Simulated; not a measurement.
# Interface layers in Mg/MoSe2/Mg, part 4 of 7

What does a monolayer at the interface do to tunnelling in Mg/MoSe2/Mg? Both electrodes are Mg hcp(0001); the barrier is MoSe2 2H layers (two layers in the relaxed core). In the first transport cell, after relaxation, the nearest pair of electrode and barrier is Mg–Se at 2.71 Å, along the normal, at the lower face and Mg–Se at 2.70 Å, along the normal, at the upper one. Added layers are forced onto the same net, whatever their own spacing. All share a net of side 3.3 Å, which strains the lower electrode by +3.5 % and the barrier by +0.0 %, against typed lattice constants near PBE's. The first steps treat the bulk electrodes alone.

PBE+D3(BJ) DFT, plane waves, PAW files (the session's first sound run).

So far, transmission at the Fermi level (a spin, zone mean): step 4 (T(E) of the junction, inserted clean, atomic planes in the barrier 6) 0.0696; step 5 (conductance, inserted clean, atomic planes in the barrier 6) 0.0627.

### Step 6. Relaxing the interfaces, 16 atoms, inserted 2 monolayer of Hf at the left face

This step: PBE+D3(BJ) DFT, plane waves, PAW files.

System of this step: Mg/2 monolayer of Hf/MoSe2/Mg. The cell holds 16 atoms: 8 Mg, 2 Hf, 4 Se and 2 Mo. Its edges and angles: a = 3.300 Å, b = 3.300 Å, c = 51.938 Å, α = 90.0°, β = 90.0°, γ = 120.0°. Vacuum lies along c.

The new interface needs a relaxation of its own, since bond lengths at the faces set the dipole and the overlap. A short slab in vacuum serves: only the barrier and the layers next to it are taken over, and later cells can add or drop layers in the barrier's middle. The dipole correction removes the field that unlike faces would set up across the vacuum. Dispersion is added because the sheets are held by van der Waals forces.

input.yaml reads:

```yaml
crystal:
  lattice:
    - [3.3, 0.0, 0.0]
    - [-1.65, 2.8578838325, 0.0]
    - [0.0, 0.0, 51.937600369]
  atoms:
    - { symbol: Mg, position: [0.33333333, 0.66666667, 0.1540309899] }
    - { symbol: Mg, position: [0.0, 0.0, 0.2027887695] }
    - { symbol: Mg, position: [0.33333333, 0.66666667, 0.251546549] }
    - { symbol: Mg, position: [0.0, 0.0, 0.3003043286] }
    - { symbol: Hf, position: [0.33333333, 0.66666667, 0.3500453243] }
    - { symbol: Hf, position: [0.0, 0.0, 0.3985650861] }
    - { symbol: Se, position: [0.0, 0.0, 0.4544013199] }
    - { symbol: Mo, position: [0.66666667, 0.33333333, 0.4865552891] }
    - { symbol: Se, position: [0.0, 0.0, 0.5187092582] }
    - { symbol: Se, position: [0.66666667, 0.33333333, 0.5795514993] }
    - { symbol: Mo, position: [0.0, 0.0, 0.6117054684] }
    - { symbol: Se, position: [0.66666667, 0.33333333, 0.6438594376] }
    - { symbol: Mg, position: [0.66666667, 0.33333333, 0.6996956714] }
    - { symbol: Mg, position: [0.0, 0.0, 0.748453451] }
    - { symbol: Mg, position: [0.66666667, 0.33333333, 0.7972112305] }
    - { symbol: Mg, position: [0.0, 0.0, 0.8459690101] }
kpoints:
  mp_grid: { grid: [8, 8, 1] }
scf:
  occupations: { method: fermi_dirac, width: 0.1 }
  max_iter: 150
hamiltonian:
  xc: pbe
  dispersion: d3bj
efield:
  axis: 3
  dipole_correction: true
relax:
  f_tol: 0.04
  max_steps: 60
output:
  forces: true
```

Command:

```console
$ dft run input.yaml --threads 4 --pin off --max-ram 10240MiB --backend cpu --events-out ev --progress --plain --runs-dir out
```

Numbers of over 12 decimals in the logs are rounded to 6 here.

What it wrote:

```text
[...]
Crystal: 16 atoms, lattice volume = 489.824 Å³
Basis set: ecut = 420 eV, 9725 PW (Γ), exchange–correlation on 48×48×720 points (8 copies of the dense FFT grid, shifted against one another)
Bands: 135, of which v1, the nominal top of the filled ones, is band 112 counted from 1 (111 counted from 0)
Symmetry: 6 space group operations
[...]
k-points: 10 of 64 (time reversal used)
[...]
SCF iter   1: F=—  HF=-78629.905442 eV  |F-HF|=—  |Δ(HF+E_count)|=         —  Δρ=6.35e-3  dr2=9.35e0  ethr=1.77e-3  p=0.030 e·Å  D=1.10e-2 V/Å  ΔV_dip=-0.57 eV  dr2_dipole=8.94e0  V_vac-E_F(+/−)=3.50/4.07 eV  ⟨swp⟩=6.9  Hψ=5788  notcnv=0  defer=6
[...]
SCF iter   9: F=-78629.708679 eV  HF=-78629.708687 eV  |F-HF|=7.83e-6  |Δ(HF+E_count)|=   3.11e-7  Δρ=1.26e-5  dr2=7.73e-6  ethr=1.79e-8  p=0.010 e·Å  D=3.51e-3 V/Å  ΔV_dip=-0.18 eV  dr2_dipole=1.08e-6  V_vac-E_F(+/−)=3.61/3.80 eV  ⟨swp⟩=4.1  Hψ=4015  notcnv=0
[...]
SCF 1 converged in 9 iterations: F = -78629.708679 eV  dr2 = 7.73e-6
[...]
relax step   1: F+E_penalty+E_count = -78629.70867915 eV  Δ(F+E_penalty+E_count) = +0.000e0 eV  max|allowed force component| = 8.107e-1 eV/Å  Δτ_max = 0.0000 Å  (9 SCF iters, dr2 threshold 4.00e-5 eV, accepted)
[...]
SCF iter   7: F=-78629.757716 eV  HF=-78629.757739 eV  |F-HF|=2.26e-5  |Δ(HF+E_count)|=   4.23e-6  Δρ=3.91e-5  dr2=3.12e-5  ethr=1.83e-8  p=0.007 e·Å  D=2.68e-3 V/Å  ΔV_dip=-0.14 eV  dr2_dipole=2.71e-9  V_vac-E_F(+/−)=3.60/3.74 eV  ⟨swp⟩=3.5  Hψ=5249  notcnv=0
[...]
SCF 2 converged in 7 iterations: F = -78629.757716 eV  dr2 = 3.12e-5
relax step   2: F+E_penalty+E_count = -78629.75771621 eV  Δ(F+E_penalty+E_count) = -4.904e-2 eV  max|allowed force component| = 1.017e0 eV/Å  Δτ_max = 0.1948 Å  (7 SCF iters, dr2 threshold 4.11e-5 eV, accepted)
[...]
SCF iter   6: F=-78629.861460 eV  HF=-78629.861481 eV  |F-HF|=2.06e-5  |Δ(HF+E_count)|=   2.41e-5  Δρ=3.49e-5  dr2=2.68e-5  ethr=2.89e-8  p=0.011 e·Å  D=3.89e-3 V/Å  ΔV_dip=-0.20 eV  dr2_dipole=1.09e-6  V_vac-E_F(+/−)=3.57/3.77 eV  ⟨swp⟩=3.1  Hψ=5366  notcnv=0
[...]
SCF 3 converged in 6 iterations: F = -78629.861460 eV  dr2 = 2.68e-5
relax step   3: F+E_penalty+E_count = -78629.86145992 eV  Δ(F+E_penalty+E_count) = -1.037e-1 eV  max|allowed force component| = 1.259e-1 eV/Å  Δτ_max = 0.1948 Å  (6 SCF iters, dr2 threshold 6.47e-5 eV, accepted)
[...]
relax step   4: F+E_penalty+E_count = -78629.88287403 eV  Δ(F+E_penalty+E_count) = -2.141e-2 eV  max|allowed force component| = 1.069e-1 eV/Å  Δτ_max = 0.1948 Å  (10 SCF iters, accepted)
SCF iter   1: F=—  HF=-78629.887891 eV  |F-HF|=—  |Δ(HF+E_count)|=         —  Δρ=1.93e-3  dr2=3.36e-1  ethr=1.14e-3  p=0.011 e·Å  D=4.23e-3 V/Å  ΔV_dip=-0.22 eV  dr2_dipole=1.86e-2  V_vac-E_F(+/−)=3.57/3.79 eV  ⟨swp⟩=4.7  Hψ=2980  notcnv=0  defer=16
[...]
SCF iter   9: F=-78629.885944 eV  HF=-78629.885944 eV  |F-HF|=4.44e-9  |Δ(HF+E_count)|=   2.38e-8  Δρ=1.64e-6  dr2=3.95e-8  ethr=4.46e-11  p=0.012 e·Å  D=4.40e-3 V/Å  ΔV_dip=-0.23 eV  dr2_dipole=1.27e-9  V_vac-E_F(+/−)=3.55/3.78 eV  ⟨swp⟩=4.9  Hψ=4451  notcnv=0
[...]
SCF 5 converged in 9 iterations: F = -78629.885944 eV  dr2 = 3.95e-8
relax step   5: F+E_penalty+E_count = -78629.88594414 eV  Δ(F+E_penalty+E_count) = -3.070e-3 eV  max|allowed force component| = 2.853e-2 eV/Å  Δτ_max = 0.1417 Å  (9 SCF iters, accepted)
SCF converged after 9 iterations
Free energy (F): -78629.885944 eV
[...]
Internal energy: -78629.658975 eV  (E = F + TS)
E sigma→0 (E₀):  -78629.772460 eV
Entropy (-TS):   -0.226969 eV (-14.186 meV/atom)
Fermi energy:    6.214582 eV
Dipole field:    D = 0.004431 V/Å  (p = 0.011993 e·Å, saw-weighted, corrected)
Work function:   Φ+ = 3.5488 eV   Φ− = 3.7791 eV
[...]
Vacuum region:   at the solve's end the planar-averaged density reaches 1.52e-5 e/Å³ inside the ramp window [0.9307, 0.0693] (bound 1e-5 e/Å³), and -6.67e-6 e/Å³ on another of its planes
[...]
--- Forces (eV/Å), atoms counted from 1 ---
  atom   1  Mg     0.00000000    -0.00000000    -0.00324930
  atom   2  Mg     0.00000000     0.00000000    -0.00516207
  atom   3  Mg     0.00000000    -0.00000000    -0.00754674
  atom   4  Mg     0.00000000    -0.00000000     0.00706865
  atom   5  Hf     0.00000000     0.00000000    -0.00664159
  atom   6  Hf     0.00000000    -0.00000000    -0.00001528
  atom   7  Se     0.00000000     0.00000000     0.01283520
  atom   8  Mo    -0.00000000    -0.00000000    -0.01379218
  atom   9  Se     0.00000000    -0.00000000     0.02644050
  atom  10  Se     0.00000000     0.00000000    -0.01877842
  atom  11  Mo    -0.00000000     0.00000000    -0.00958893
  atom  12  Se     0.00000000     0.00000000    -0.02852849
  atom  13  Mg     0.00000000     0.00000000     0.02353900
  atom  14  Mg     0.00000000    -0.00000000     0.01084327
  atom  15  Mg     0.00000000     0.00000000     0.01022740
  atom  16  Mg    -0.00000000    -0.00000000     0.00240419
  max |Σ_I F_I| component: 5.52e-5 eV/Å
--- Relaxed structure (5 steps of the walk, 5 accepted, 0 SCFs on fresh bases) ---
  F+E_penalty+E_count = -78629.88594414 eV   max|allowed force component| = 2.853e-2 eV/Å
  atoms:
    - { symbol: Mg, position: [0.333333, 0.666667, 0.163176] }
    - { symbol: Mg, position: [-3.006854026749759e-17, 2.0816681711721682e-17, 0.211490] }
    - { symbol: Mg, position: [0.333333, 0.666667, 0.259260] }
    - { symbol: Mg, position: [-3.006854026749759e-17, 2.0816681711721688e-17, 0.307213] }
    - { symbol: Hf, position: [0.333333, 0.666667, 0.356210] }
    - { symbol: Hf, position: [-3.006854026749759e-17, 2.0816681711721682e-17, 0.401216] }
    - { symbol: Se, position: [-3.00685402674976e-17, 2.081668171172168e-17, 0.454272] }
    - { symbol: Mo, position: [0.666667, 0.333333, 0.487020] }
    - { symbol: Se, position: [-3.006854026749759e-17, 2.0816681711721682e-17, 0.518977] }
    - { symbol: Se, position: [0.666667, 0.333333, 0.577261] }
    - { symbol: Mo, position: [-3.0068540267497586e-17, 2.0816681711721694e-17, 0.609391] }
    - { symbol: Se, position: [0.666667, 0.333333, 0.641691] }
    - { symbol: Mg, position: [0.666667, 0.333333, 0.693372] }
    - { symbol: Mg, position: [-3.0068540267497586e-17, 2.081668171172169e-17, 0.739891] }
    - { symbol: Mg, position: [0.666667, 0.333333, 0.787416] }
    - { symbol: Mg, position: [-3.006854026749759e-17, 2.0816681711721688e-17, 0.835537] }
```

Elapsed: 65 s, on 4 threads of Arm Neoverse V2, shared host; peak memory 1.8 GiB.

The steps of the relaxation:

```csv
step,energy less that of the first step (eV),largest force component (eV/Å)
1,0.0000,0.8107
2,-0.0490,1.0175
3,-0.1528,0.1259
4,-0.1742,0.1069
5,-0.1773,0.0285
```

Forces are held to the 6 operations that the run works with; a distortion that breaks them can't arise in this run.

The atoms that moved most (Å):

```
atom     dx     dy      dz  length
Mg16  0.000  0.000  -0.542   0.542
Mg15  0.000  0.000  -0.509   0.509
 Mg1  0.000  0.000   0.475   0.475
 Mg2  0.000  0.000   0.452   0.452
Mg14  0.000  0.000  -0.445   0.445
 Mg3  0.000  0.000   0.401   0.401
 Mg4  0.000  0.000   0.359   0.359
Mg13  0.000  0.000  -0.328   0.328
```

This step gave:

| Item | Value |
| --- | --- |
| free energy | -78629.8859 eV |
| Fermi energy | 6.215 eV |

The largest force component on a free atom ends at 0.029 eV/Å. At one or more of this run's solves the program warned of density in the dipole ramp over its bound, where dipole, forces and levels can be off.

[end of part 4 of 7]

[Logs are printed without paths, hosts, clocks, repeated set-up lines and the standing remarks that a program may print on its own settings, such as how far it seeks lower states.]

[Hosts, paths, dates, database ids (printed as entryN), source tags and the programs' standing remarks are cut or masked in the printed files.]
